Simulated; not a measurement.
# Pt chain started as a zigzag under tension and compression, part 2 of 4

Wanted: energy, moment and open channels of the Pt chain started as a zigzag from 12 % compression to 30 % stretch.

DFT PBE, plane waves, PAW; relaxation of a chain's period (the session's first sound run).

So far. Step 2 (The relaxed wire): The cell's length comes to 4.259 Å with no moment.

## Step 3: Strain along the wire, period over the relaxed period 0.88, k-mesh 1×1×22

This step: DFT PBE, plane waves, PAW; relaxation at a fixed period.

The period is set to 0.88 times the relaxed one and the atoms relax within it: the two rows can move towards or away from each other, so bond angles take up part of the strain.

The cell differs from the one that the last finished run ended in (c 4.259 → 3.748 Å).

input.yaml

```yaml
crystal:
  lattice:
    - [9.0, 0.0, 0.0]
    - [0.0, 7.5, 0.0]
    - [0.0, 0.0, 3.7477959885]
  atoms:
    - { symbol: Pt, position: [0.443957472, 0.5, 0.0], spin: 0.6 }
    - { symbol: Pt, position: [0.556042528, 0.5, 0.5], spin: 0.6 }
magnetization:
  spin_polarized: true
kpoints:
  mp_grid: { grid: [1, 1, 22] }
scf:
  occupations: { method: fermi_dirac, width: 0.05 }
hamiltonian:
  xc: pbe
relax:
  max_steps: 40
```

On the command line:

```
dft run input.yaml --threads 4 --pin off --max-ram 8192MiB --backend cpu --events-out ev --progress --plain --runs-dir out
```

Numbers of over 12 decimals in the logs are rounded to 6 here.

The log of the run:

```text
[...]
Crystal: 2 atoms, lattice volume = 252.976 Å³
Basis set: ecut = 420 eV, 4951 PW (Γ), exchange–correlation on 128×108×54 points (8 copies of the dense FFT grid, shifted against one another)
Bands: 23, of which v1, the nominal top of the filled ones, is band 18 counted from 1 (17 counted from 0)
Symmetry: 8 space group operations
[...]
k-points: 12 of 22
[...]
Starting moments: Σ|m| = 1.2 μB on 2 of 2 sites
[...]
SCF iter   1: F=—  HF=-25040.106584 eV  |F-HF|=—  |Δ(HF+E_count)|=         —  Δρ=1.58e-2 (↑1.56e-2 ↓1.58e-2)  dr2=1.68e0  dr2_m=7.02e-2  M=0.820 μB ∫|m|=0.837 μB  β_m=0.30  ethr=3.10e-3  ⟨swp⟩=6.0  Hψ=2457  notcnv=0
[...]
SCF iter  12: F=-25039.784915 eV  HF=-25039.784915 eV  |F-HF|=7.28e-11  |Δ(HF+E_count)|=   7.57e-9  Δρ=2.83e-7 (↑2.83e-7 ↓1.83e-7)  dr2=1.62e-10  dr2_m=6.23e-11  M=-0.000 μB ∫|m|=0.000 μB  ethr=6.12e-12  ⟨swp⟩=1.0  Hψ=1666  notcnv=0
[...]
SCF 1 converged in 12 iterations: F = -25039.784915 eV  dr2 = 1.62e-10
[...]
relax step   1: F+E_penalty+E_count = -25039.78491494 eV  Δ(F+E_penalty+E_count) = +0.000e0 eV  max|allowed force component| = 6.213e0 eV/Å  Δτ_max = 0.0000 Å  (12 SCF iters, dr2 threshold 2.50e-6 eV, accepted)
[...]
SCF iter   9: F=-25040.943911 eV  HF=-25040.943910 eV  |F-HF|=1.63e-7  |Δ(HF+E_count)|=   3.94e-6  Δρ=1.04e-5 (↑8.61e-6 ↓1.04e-5)  dr2=1.44e-7  dr2_m=1.48e-7  M=1.045 μB ∫|m|=1.100 μB  ethr=2.22e-8  ⟨swp⟩=1.3  Hψ=1655  notcnv=0
SCF 2 converged in 9 iterations: F = -25040.943911 eV  dr2 = 1.44e-7
relax step   2: F+E_penalty+E_count = -25040.94391056 eV  Δ(F+E_penalty+E_count) = -1.159e0 eV  max|allowed force component| = 3.940e-1 eV/Å  Δτ_max = 0.1950 Å  (9 SCF iters, dr2 threshold 1.00e-4 eV, accepted)
SCF iter   1: F=—  HF=-25040.951264 eV  |F-HF|=—  |Δ(HF+E_count)|=         —  Δρ=1.02e-3 (↑1.02e-3 ↓8.40e-4)  dr2=1.68e-3  dr2_m=1.14e-3  M=1.118 μB ∫|m|=1.173 μB  β_m=0.65  ethr=7.03e-5  ⟨swp⟩=3.0  Hψ=1394  notcnv=0
[...]
SCF iter   8: F=-25040.951352 eV  HF=-25040.951352 eV  |F-HF|=6.56e-9  |Δ(HF+E_count)|=   7.40e-8  Δρ=1.74e-6 (↑1.74e-6 ↓1.33e-6)  dr2=1.09e-8  dr2_m=2.91e-9  M=1.217 μB ∫|m|=1.281 μB  ethr=2.88e-10  ⟨swp⟩=1.0  Hψ=1642  notcnv=0
SCF 3 converged in 8 iterations: F = -25040.951352 eV  dr2 = 1.09e-8
relax step   3: F+E_penalty+E_count = -25040.95135191 eV  Δ(F+E_penalty+E_count) = -7.441e-3 eV  max|allowed force component| = 1.378e-1 eV/Å  Δτ_max = 0.0142 Å  (8 SCF iters, dr2 threshold 9.70e-6 eV, accepted)
[...]
relax step   4: F+E_penalty+E_count = -25040.95254090 eV  Δ(F+E_penalty+E_count) = -1.189e-3 eV  max|allowed force component| = 1.652e-2 eV/Å  Δτ_max = 0.0078 Å  (7 SCF iters, dr2 threshold 1.19e-6 eV, accepted)
SCF iter   1: F=—  HF=-25040.952741 eV  |F-HF|=—  |Δ(HF+E_count)|=         —  Δρ=1.34e-4 (↑1.34e-4 ↓1.01e-4)  dr2=1.97e-5  dr2_m=2.32e-5  M=1.337 μB ∫|m|=1.406 μB  β_m=0.65  ethr=5.67e-7  ⟨swp⟩=2.0  Hψ=1276  notcnv=0
[...]
SCF iter   8: F=-25040.952557 eV  HF=-25040.952557 eV  |F-HF|=5.09e-11  |Δ(HF+E_count)|=   1.72e-9  Δρ=1.79e-7 (↑1.73e-7 ↓1.79e-7)  dr2=3.76e-11  dr2_m=5.05e-11  M=1.350 μB ∫|m|=1.421 μB  ethr=2.74e-12  ⟨swp⟩=1.0  Hψ=1644  notcnv=0
SCF 5 converged in 8 iterations: F = -25040.952557 eV  dr2 = 3.76e-11
relax step   5: F+E_penalty+E_count = -25040.95255682 eV  Δ(F+E_penalty+E_count) = -1.592e-5 eV  max|allowed force component| = 6.286e-3 eV/Å  Δτ_max = 0.0016 Å  (8 SCF iters, accepted)
SCF converged after 8 iterations
Magnetization: 1.3499 μB (18.6749 up, 17.3251 down)
Absolute magnetization: 1.4209 μB (∫|ρ↑−ρ↓|, with the PAW one-centre terms)
[...]
Per-site moments (μB) at R_I (Å): [(0.557665, 0.976363), (0.557665, 0.976363)]
Free energy (F): -25040.952557 eV
[...]
Internal energy: -25040.896041 eV  (E = F + TS)
E sigma→0 (E₀):  -25040.924299 eV
Entropy (-TS):   -0.056516 eV (-28.258 meV/atom)
Fermi energy:    -1.709241 eV
[...]
--- Forces (eV/Å), atoms counted from 1 ---
  atom   1  Pt     0.00628622     0.00000000     0.00000000
  atom   2  Pt    -0.00628622     0.00000000     0.00000000
  max |Σ_I F_I| component: 0.00e0 eV/Å
--- Relaxed structure (5 steps of the walk, 5 accepted, 0 SCFs on fresh bases) ---
  F+E_penalty+E_count = -25040.95255682 eV   max|allowed force component| = 6.286e-3 eV/Å
  atoms:
    - { symbol: Pt, position: [0.419667, 0.5, 0.0] }
    - { symbol: Pt, position: [0.580333, 0.5, 0.500000] }
```

Run time: 42 s. Hardware: 4 threads of Intel Xeon Platinum 8488C (Sapphire Rapids), shared host; peak memory 0.59 GiB.

The steps of the relaxation:

| step | energy less that of the first step (eV) | largest force component (eV/Å) |
| --- | --- | --- |
| 1 | 0.0000 | 6.2129 |
| 2 | -1.1590 | 0.3940 |
| 3 | -1.1664 | 0.1378 |
| 4 | -1.1676 | 0.0165 |
| 5 | -1.1676 | 0.0063 |

Forces are held to the 8 operations that the run works with; a distortion that breaks them can't arise in this run.

The atoms that moved most (Å):

| atom | dx | dy | dz | length |
| --- | --- | --- | --- | --- |
| Pt1 | -0.219 | 0.000 | 0.000 | 0.219 |
| Pt2 | 0.219 | 0.000 | 0.000 | 0.219 |

Final coordinates:

```
Pt
1.0
     9.00000    0.00000    0.00000
     0.00000    7.50000    0.00000
     0.00000    0.00000    3.74780
Pt
2
Direct
  0.41967 0.50000 0.00000
  0.58033 0.50000 0.50000
```

Numbers from this step:

| Property | Result |
| --- | --- |
| energy at zero smearing | -25040.9243 eV |
| total moment | 1.350 μB |
| absolute moment | 1.421 μB |

Site moment by atom:

| atom | site moment (μB) |
| --- | --- |
| Pt1 | 0.558 |
| Pt2 | 0.558 |

The relaxation ends 584 meV an atom lower, with a largest force component of 0.0063 eV/Å.

## Step 4: The chain at a fixed length, period over the relaxed period 0.88, k-mesh 1×1×22

This step: DFT PBE, plane waves, PAW; channels and complex bands of a perfect chain.

The period is set to 0.88 times the relaxed one: the two rows can move towards or away from each other, so bond angles take up part of the strain.

input.yaml, the sections that differ from step 3:

```yaml
crystal:
  lattice:
    - [9.0, 0.0, 0.0]
    - [0.0, 7.5, 0.0]
    - [0.0, 0.0, 3.7477959885]
  atoms:
    - { symbol: Pt, position: [0.4196667772, 0.5, 0.0], spin: 0.56 }
    - { symbol: Pt, position: [0.5803332228, 0.5, 0.5], spin: 0.56 }
output:
  transmission:
    e_range: [-2, 2]
    de: 0.035
    kmesh: [1, 1]
    reduced_basis: true
    leads: [[0, 0]]
  stress: true
# magnetization, kpoints, scf, hamiltonian: as in step 3
# relax: removed
```

The log of the run:

```text
[...]
Crystal: 2 atoms, lattice volume = 252.976 Å³
Basis set: ecut = 420 eV, 4951 PW (Γ)
Bands: 23, of which v1, the nominal top of the filled ones, is band 18 counted from 1 (17 counted from 0)
Symmetry: 8 space group operations
[...]
k-points: 12 of 22
[...]
Starting moments: Σ|m| = 1.12 μB on 2 of 2 sites
[...]
SCF iter   1: F=—  HF=-25041.190722 eV  |F-HF|=—  |Δ(HF+E_count)|=         —  Δρ=1.90e-2 (↑1.90e-2 ↓1.64e-2)  dr2=2.42e0  dr2_m=1.08e-1  M=0.280 μB ∫|m|=0.295 μB  β_m=0.30  ethr=3.10e-3  ⟨swp⟩=5.8  Hψ=2447  notcnv=0
[...]
SCF iter  13: F=-25040.952621 eV  HF=-25040.952621 eV  |F-HF|=0.00e0  |Δ(HF+E_count)|=   1.18e-9  Δρ=1.68e-7 (↑1.60e-7 ↓1.68e-7)  dr2=3.61e-11  dr2_m=4.62e-11  M=1.350 μB ∫|m|=1.421 μB  ethr=9.82e-12  ⟨swp⟩=3.0  Hψ=1501  notcnv=0
SCF 1 converged in 13 iterations: F = -25040.952621 eV  dr2 = 3.61e-11
[...]
transmission: 10 of 60 steps passed
transmission: 15 of 60 steps passed
[...]
transmission: 60 of 60 steps passed
SCF converged after 13 iterations
Magnetization: 1.3498 μB (18.6749 up, 17.3251 down)
Absolute magnetization: 1.4208 μB (∫|ρ↑−ρ↓|, with the PAW one-centre terms)
[...]
Per-site moments (μB) at R_I (Å): [(0.557631, 0.976363), (0.557631, 0.976363)]
Free energy (F): -25040.952621 eV
[...]
Internal energy: -25040.896103 eV  (E = F + TS)
E sigma→0 (E₀):  -25040.924362 eV
Entropy (-TS):   -0.056518 eV (-28.259 meV/atom)
Fermi energy:    -1.709293 eV
[...]
--- Stress (GPa, compression-positive) ---
       -0.058182       0.000000       0.000000
        0.000000      -0.101890       0.000000
        0.000000       0.000000       2.669025
  P = ⅓ Tr σ = 0.8363 GPa (8.363 kbar)
--- Band table (eV; the first three rows and the last of 24) ---
  k-point 0 ↑: bands = [... 14 lower, -3.0208, -2.2332, -2.2252, -2.1614, -1.9026, -0.8573, 1.2645, 2.2464, ... 1 higher]
  k-point 1 ↑: bands = [... 14 lower, -3.0023, -2.2455, -2.2341, -2.2294, -1.8572, -0.8297, 1.3050, 2.2651, ... 1 higher]
  k-point 2 ↑: bands = [... 14 lower, -2.9498, -2.4210, -2.2422, -2.2360, -1.7941, -0.7472, 1.4238, 2.3213, ... 1 higher]
  k-point 11 ↓: bands = [... 14 lower, -2.5450, -2.5450, -1.7610, -1.7610, -0.5838, -0.5838, 2.6403, 2.6403, ... 1 higher]
--- Transmission ---
  basis      : 595 plane waves across, 5 finite elements along
  points     : 1, standing for a mesh of 1 x 1
  filling    : by the input's occupations and mesh, since the crystals that have channels conduct as metals do. If one of these is a semiconductor, that mesh has misplaced its level
  energies   : 115 from -2.000000 to 1.990000 eV about the Fermi level, 0.035000 eV apart; the leads are filled to 0.000000 eV, and channels, transmission and decay are at -0.005000 eV
  crystal 0  : Pt2, at the sites [0, 0], period 3.7478 Å: whole cells are its period
    offset         : up to 0.0000 Å between an atom of the period and one for which it stands
    filled         : 6.2 meV over the level at which it is neutral
    channels       : 1.000000e0 up, 1.000000e0 down
    conductance    : 1.3621e14 S/m² at 300 K; may be off by some 0.1 % by where its bands' edges are placed, 3.9 % from the distance to neutral
```

Run time: 2.1 min. Hardware: 4 threads; peak memory 0.71 GiB.

This step gave:

- energy at zero smearing: -25040.9244 eV
- channels at the energy nearest the Fermi level, spin up: 1
- channels at the energy nearest the Fermi level, spin down: 1
- conductance of the lead as this run defines it: 1.187 G₀
- band gap: 0 eV

Table of open channels of the lead by energy, zero at the Fermi level:

| energy (eV) | spin up | spin down |
| --- | --- | --- |
| -2.000 | 1 | 1 |
| -1.790 | 2 | 2 |
| -1.615 | 0 | 2 |
| -1.405 | 2 | 0 |
| -1.195 | 3 | 2 |
| -0.985 | 3 | 2 |
| -0.810 | 3 | 3 |
| -0.600 | 3 | 3 |
| -0.390 | 0 | 3 |
| -0.215 | 0 | 2 |
| -0.005 | 1 | 1 |
| 0.205 | 1 | 0 |
| 0.415 | 1 | 0 |
| 0.590 | 1 | 1 |
| 0.800 | 1 | 1 |
| 1.010 | 2 | 1 |
| 1.185 | 2 | 2 |
| 1.395 | 2 | 2 |
| 1.605 | 2 | 2 |
| 1.815 | 2 | 2 |

At the computed energy nearest the Fermi level there are 1 spin-up and 1 spin-down channels, and the thermal average gives 1.19 G₀.

## Step 5: At a strained period, period over the relaxed period 0.92, k-mesh 1×1×21

This step: DFT PBE, plane waves, PAW; relaxation at a fixed period.

The period is set to 0.92 times the relaxed one and the atoms relax within it: the two rows can move towards or away from each other, so bond angles take up part of the strain.

The cell differs from the one that the last finished run ended in (c 3.748 → 3.918 Å).

input.yaml, the sections that differ from step 4:

```yaml
crystal:
  lattice:
    - [9.0, 0.0, 0.0]
    - [0.0, 7.5, 0.0]
    - [0.0, 0.0, 3.9181503516]
  atoms:
    - { symbol: Pt, position: [0.443957472, 0.5, 0.0], spin: 0.6 }
    - { symbol: Pt, position: [0.556042528, 0.5, 0.5], spin: 0.6 }
kpoints:
  mp_grid: { grid: [1, 1, 21] }
relax:
  max_steps: 40
# magnetization, scf, hamiltonian: as in step 4
# output: removed
```

The log of the run:

```text
[...]
Crystal: 2 atoms, lattice volume = 264.475 Å³
Basis set: ecut = 420 eV, 5179 PW (Γ), exchange–correlation on 128×108×54 points (8 copies of the dense FFT grid, shifted against one another)
Bands: 23, of which v1, the nominal top of the filled ones, is band 18 counted from 1 (17 counted from 0)
Symmetry: 8 space group operations
[...]
k-points: 11 of 21
[...]
--- Forces (eV/Å), atoms counted from 1 ---
  atom   1  Pt     0.00008859     0.00000000     0.00000000
  atom   2  Pt    -0.00008859     0.00000000     0.00000000
  max |Σ_I F_I| component: 0.00e0 eV/Å
--- Relaxed structure (5 steps of the walk, 5 accepted, 0 SCFs on fresh bases) ---
  F+E_penalty+E_count = -25041.19322459 eV   max|allowed force component| = 8.859e-5 eV/Å
  atoms:
    - { symbol: Pt, position: [0.430335, 0.5, 0.0] }
    - { symbol: Pt, position: [0.569665, 0.5, 0.5] }
[key lines of the parts left out:]
SCF converged after 5 iterations
Magnetization: 0.7788 μB (18.3894 up, 17.6106 down)
Free energy (F): -25041.193225 eV
Fermi energy:    -1.896100 eV
```

Run time: 23 s. Hardware: 4 threads; peak memory 0.61 GiB.

Step by step:

| step | energy less that of the first step (eV) | largest force component (eV/Å) |
| --- | --- | --- |
| 1 | 0.0000 | 3.2084 |
| 2 | -0.3709 | 0.8302 |
| 3 | -0.4076 | 0.0818 |
| 4 | -0.4079 | 0.0112 |
| 5 | -0.4079 | 0.0001 |

Forces are held to the 8 operations that the run works with; a distortion that breaks them can't arise in this run.

The atoms that moved most (Å):

| atom | dx | dy | dz | length |
| --- | --- | --- | --- | --- |
| Pt1 | -0.123 | 0.000 | 0.000 | 0.123 |
| Pt2 | 0.123 | 0.000 | 0.000 | 0.123 |

The relaxed structure:

```xyz
2
Lattice="9.0000 0.0000 0.0000 0.0000 7.5000 0.0000 0.0000 0.0000 3.9182" Properties=species:S:1:pos:R:3
Pt    3.8730    3.7500    0.0000
Pt    5.1270    3.7500    1.9591
```

The relaxation ends 204 meV an atom lower, with a largest force component of 8.9e-5 eV/Å.

## Step 6: At a set period, period over the relaxed period 0.92, k-mesh 1×1×21

This step: DFT PBE, plane waves, PAW; channels and complex bands of a perfect chain.

The period is set to 0.92 times the relaxed one: the two rows can move towards or away from each other, so bond angles take up part of the strain.

input.yaml, the sections that differ from step 5:

```yaml
crystal:
  lattice:
    - [9.0, 0.0, 0.0]
    - [0.0, 7.5, 0.0]
    - [0.0, 0.0, 3.9181503516]
  atoms:
    - { symbol: Pt, position: [0.4303351732, 0.5, 0.0], spin: 0.33 }
    - { symbol: Pt, position: [0.5696648268, 0.5, 0.5], spin: 0.33 }
output:
  transmission:
    e_range: [-2, 2]
    de: 0.035
    kmesh: [1, 1]
    reduced_basis: true
    leads: [[0, 0]]
  stress: true
# magnetization, kpoints, scf, hamiltonian: as in step 5
# relax: removed
```

The log of the run:

```text
[...]
Crystal: 2 atoms, lattice volume = 264.475 Å³
Basis set: ecut = 420 eV, 5179 PW (Γ)
Bands: 23, of which v1, the nominal top of the filled ones, is band 18 counted from 1 (17 counted from 0)
Symmetry: 8 space group operations
[...]
k-points: 11 of 21
[...]
Starting moments: Σ|m| = 0.66 μB on 2 of 2 sites
[...]
--- Transmission ---
  basis      : 595 plane waves across, 5 finite elements along
  points     : 1, standing for a mesh of 1 x 1
[...]
crystal 0  : Pt2, at the sites [0, 0], period 3.9182 Å: whole cells are its period
[...]
filled         : 7.6 meV under the level at which it is neutral
    channels       : 1.000000e0 up, 2.000000e0 down
[...]
[key lines of the parts left out:]
SCF converged after 10 iterations
Magnetization: 0.7788 μB (18.3894 up, 17.6106 down)
Free energy (F): -25041.193242 eV
Fermi energy:    -1.896145 eV
P = ⅓ Tr σ = 1.1006 GPa (11.006 kbar)
```

Elapsed: 1.7 min, on 4 threads; peak memory 0.69 GiB; 4.2 min of CPU time.

At the computed energy nearest the Fermi level there are 1 spin-up and 2 spin-down channels, and the thermal average gives 1.50 G₀.

## Step 7: Strain along the wire, period over the relaxed period 0.96, k-mesh 1×1×20

This step: DFT PBE, plane waves, PAW; relaxation at a fixed period.

The period is set to 0.96 times the relaxed one and the atoms relax within it: the two rows can move towards or away from each other, so bond angles take up part of the strain.

The cell differs from the one that the last finished run ended in (c 3.918 → 4.089 Å).

input.yaml, the sections that differ from step 6:

```yaml
crystal:
  lattice:
    - [9.0, 0.0, 0.0]
    - [0.0, 7.5, 0.0]
    - [0.0, 0.0, 4.0885047147]
  atoms:
    - { symbol: Pt, position: [0.443957472, 0.5, 0.0], spin: 0.6 }
    - { symbol: Pt, position: [0.556042528, 0.5, 0.5], spin: 0.6 }
kpoints:
  mp_grid: { grid: [1, 1, 20] }
relax:
  max_steps: 40
# magnetization, scf, hamiltonian: as in step 6
# output: removed
```

The log of the run:

```text
[...]
Crystal: 2 atoms, lattice volume = 275.974 Å³
Basis set: ecut = 420 eV, 5395 PW (Γ), exchange–correlation on 128×108×60 points (8 copies of the dense FFT grid, shifted against one another)
Bands: 23, of which v1, the nominal top of the filled ones, is band 18 counted from 1 (17 counted from 0)
Symmetry: 8 space group operations
[...]
k-points: 11 of 20
[...]
--- Forces (eV/Å), atoms counted from 1 ---
  atom   1  Pt     0.00175105     0.00000000     0.00000000
  atom   2  Pt    -0.00175105     0.00000000     0.00000000
  max |Σ_I F_I| component: 2.17e-19 eV/Å
--- Relaxed structure (5 steps of the walk, 5 accepted, 0 SCFs on fresh bases) ---
  F+E_penalty+E_count = -25041.38108822 eV   max|allowed force component| = 1.751e-3 eV/Å
  atoms:
    - { symbol: Pt, position: [0.436384, 0.5, 0.0] }
    - { symbol: Pt, position: [0.563616, 0.5, 0.5] }
[key lines of the parts left out:]
SCF converged after 2 iterations
Magnetization: 0.9292 μB (18.4646 up, 17.5354 down)
Free energy (F): -25041.381088 eV
Fermi energy:    -2.283035 eV
```

Wall time 19 s (4 threads); peak memory 0.63 GiB; 48 s of CPU time.

Relaxation path:

| step | energy less that of the first step (eV) | largest force component (eV/Å) |
| --- | --- | --- |
| 1 | 0.0000 | 1.2259 |
| 2 | -0.0925 | 0.2941 |
| 3 | -0.0957 | 0.1020 |
| 4 | -0.0961 | 0.0018 |
| 5 | -0.0961 | 0.0018 |

Forces are held to the 8 operations that the run works with; a distortion that breaks them can't arise in this run.

The atoms that moved most (Å):

| atom | dx | dy | dz | length |
| --- | --- | --- | --- | --- |
| Pt1 | -0.068 | 0.000 | 0.000 | 0.068 |
| Pt2 | 0.068 | 0.000 | 0.000 | 0.068 |

The relaxed structure:

```xyz
2
Lattice="9.0000 0.0000 0.0000 0.0000 7.5000 0.0000 0.0000 0.0000 4.0885" Properties=species:S:1:pos:R:3
Pt    3.9275    3.7500    0.0000
Pt    5.0725    3.7500    2.0443
```

The relaxation ends 48 meV an atom lower, with a largest force component of 0.0018 eV/Å.

## Step 8: The chain at a fixed length, period over the relaxed period 0.96, k-mesh 1×1×20

This step: DFT PBE, plane waves, PAW; channels and complex bands of a perfect chain.

The period is set to 0.96 times the relaxed one: the two rows can move towards or away from each other, so bond angles take up part of the strain.

input.yaml, the sections that differ from step 7:

```yaml
crystal:
  lattice:
    - [9.0, 0.0, 0.0]
    - [0.0, 7.5, 0.0]
    - [0.0, 0.0, 4.0885047147]
  atoms:
    - { symbol: Pt, position: [0.4363840751, 0.5, 0.0], spin: 0.39 }
    - { symbol: Pt, position: [0.5636159249, 0.5, 0.5], spin: 0.39 }
output:
  transmission:
    e_range: [-2, 2]
    de: 0.035
    kmesh: [1, 1]
    reduced_basis: true
    leads: [[0, 0]]
  stress: true
# magnetization, kpoints, scf, hamiltonian: as in step 7
# relax: removed
```

The log of the run:

```text
[...]
Crystal: 2 atoms, lattice volume = 275.974 Å³
Basis set: ecut = 420 eV, 5395 PW (Γ)
Bands: 23, of which v1, the nominal top of the filled ones, is band 18 counted from 1 (17 counted from 0)
Symmetry: 8 space group operations
[...]
k-points: 11 of 20
[...]
Starting moments: Σ|m| = 0.78 μB on 2 of 2 sites
[...]
--- Transmission ---
  basis      : 595 plane waves across, 6 finite elements along
  points     : 1, standing for a mesh of 1 x 1
[...]
crystal 0  : Pt2, at the sites [0, 0], period 4.0885 Å: whole cells are its period
[...]
filled         : 0.7 meV over the level at which it is neutral
    channels       : 1.000000e0 up, 2.000000e0 down
[...]
[key lines of the parts left out:]
SCF converged after 10 iterations
Magnetization: 0.9292 μB (18.4646 up, 17.5354 down)
Free energy (F): -25041.381139 eV
Fermi energy:    -2.283115 eV
P = ⅓ Tr σ = 0.5008 GPa (5.008 kbar)
```

The job ended after 1.7 min (4 threads; peak memory 0.75 GiB).

At the computed energy nearest the Fermi level there are 1 spin-up and 2 spin-down channels, and the thermal average gives 1.50 G₀.

(Part 2 of 4 ends here.)

[Logs are printed without paths, hosts, clocks, repeated set-up lines and the standing remarks that a program may print on its own settings, such as how far it seeks lower states.]

[Hosts, paths, dates, database ids (printed as entryN), source tags and the programs' standing remarks are cut or masked in the printed files.]
